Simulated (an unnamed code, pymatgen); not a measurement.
## What cell gives these lines?

The list is the powder pattern of one crystalline phase, taken with neutrons of λ = 1.225 Å. Its formula is YGa3Fe2. Its calculated density is 7.34 g/cm³.

Calculated pattern (pymatgen): kinematic powder neutron diffraction, constant wavelength, bound coherent scattering lengths of natural elements, Lorentz factor 1/(sin² θ cos θ), nuclear scattering alone, no thermal factor. Listed are lines of intensity 0.5 or more between 10° and 70°.

| 2θ (°) | I |
| --- | --- |
| 15.640 | 14.6 |
| 17.784 | 1.1 |
| 23.767 | 5.0 |
| 27.262 | 23.0 |
| 31.581 | 18.9 |
| 32.739 | 100.0 |
| 36.015 | 28.6 |
| 36.475 | 39.5 |
| 39.481 | 5.0 |
| 42.198 | 4.4 |
| 45.750 | 17.8 |
| 46.129 | 2.9 |
| 48.182 | 8.2 |
| 48.642 | 17.4 |
| 51.758 | 44.5 |
| 56.241 | 39.7 |
| 56.655 | 5.4 |
| 57.798 | 1.0 |
| 58.757 | 2.5 |
| 59.475 | 0.7 |
| 61.599 | 11.0 |
| 61.908 | 1.8 |
| 62.686 | 33.0 |
| 65.050 | 15.1 |
| 65.946 | 5.4 |
| 68.620 | 59.3 |
| 68.911 | 13.9 |

Q: What are the crystal system, the lattice parameters and the possible space groups?

A cell with hexagonal axes accounts for every line: 1/d² = 4(h² + hk + k²)/(3a²) + l²/c². Least squares over the listed lines gives 4/(3a²) = 0.049346 and 1/c² = 0.063687 Å⁻².

| 2θ (°) | 1/d² obs | hkl | 1/d² calc |
| --- | --- | --- | --- |
| 15.640 | 0.04935 | 100 | 0.04935 |
| 17.784 | 0.06369 | 001 | 0.06369 |
| 23.767 | 0.11303 | 101 | 0.11303 |
| 27.262 | 0.14804 | 110 | 0.14804 |
| 31.581 | 0.19738 | 200 | 0.19739 |
| 32.739 | 0.21172 | 111 | 0.21173 |
| 36.015 | 0.25474 | 002 | 0.25475 |
| 36.475 | 0.26107 | 201 | 0.26107 |
| 39.481 | 0.30409 | 102 | 0.30409 |
| 42.198 | 0.34542 | 210 | 0.34542 |
| 45.750 | 0.40278 | 112 | 0.40279 |
| 46.129 | 0.40911 | 211 | 0.40911 |
| 48.182 | 0.44413 | 300 | 0.44412 |
| 48.642 | 0.45213 | 202 | 0.45213 |
| 51.758 | 0.50781 | 301 | 0.50780 |
| 56.241 | 0.59215 | 220 | 0.59216 |
| 56.655 | 0.60018 | 212 | 0.60017 |
| 57.798 | 0.62253 | 103 | 0.62253 |

(The table shows the first 18 lines; the rest index alike.) Cell: a = 5.1981 Å, c = 3.9626 Å; volume 92.7 Å³.

In the true structure no condition holds for general hkl: the lattice is primitive. The space group sets no further condition on zones or rows. Absences alone leave P3, P-3, P312, P321, P3m1, P31m, P-31m, P-3m1, P6, P-6, P6/m, P622, P6mm, P-6m2, P-62m and P6/mmm; intensities must choose among them.

Z = ρV/(1.6605 M) = 7.34 × 92.7/(1.6605 × 409.76) = 1.00, so Z = 1.

Structure used (YGa₃Fe₂, P6/mmm (no. 191)):

```csv
site,atom,x,y,z
1a,Y,0,0,0
3g,Ga,0,1/2,1/2
2c,Fe,2/3,1/3,0
```

The structure is made up (other elements in a known structure type) and was relaxed with DFT (PBEsol) in that symmetry; it need not be stable.

Measured cost of the runs behind these results (YGa3Fe2), all on 4 threads of Arm Neoverse V1, shared host:

| program | run | level | atoms | k-mesh | cutoff | wall time |
| --- | --- | --- | --- | --- | --- | --- |
| pymatgen | neutron powder pattern | – | – | – | – | 1.8 s |
| unnamed code | cell relaxation | PBEsol, spin-polarised | 6 | 6×6×6 | 420 eV | 48 s |

[Logs are printed without paths, hosts, clocks, repeated set-up lines and the standing remarks that a program may print on its own settings, such as how far it seeks lower states.]

[A formula made up here can match a known compound.]
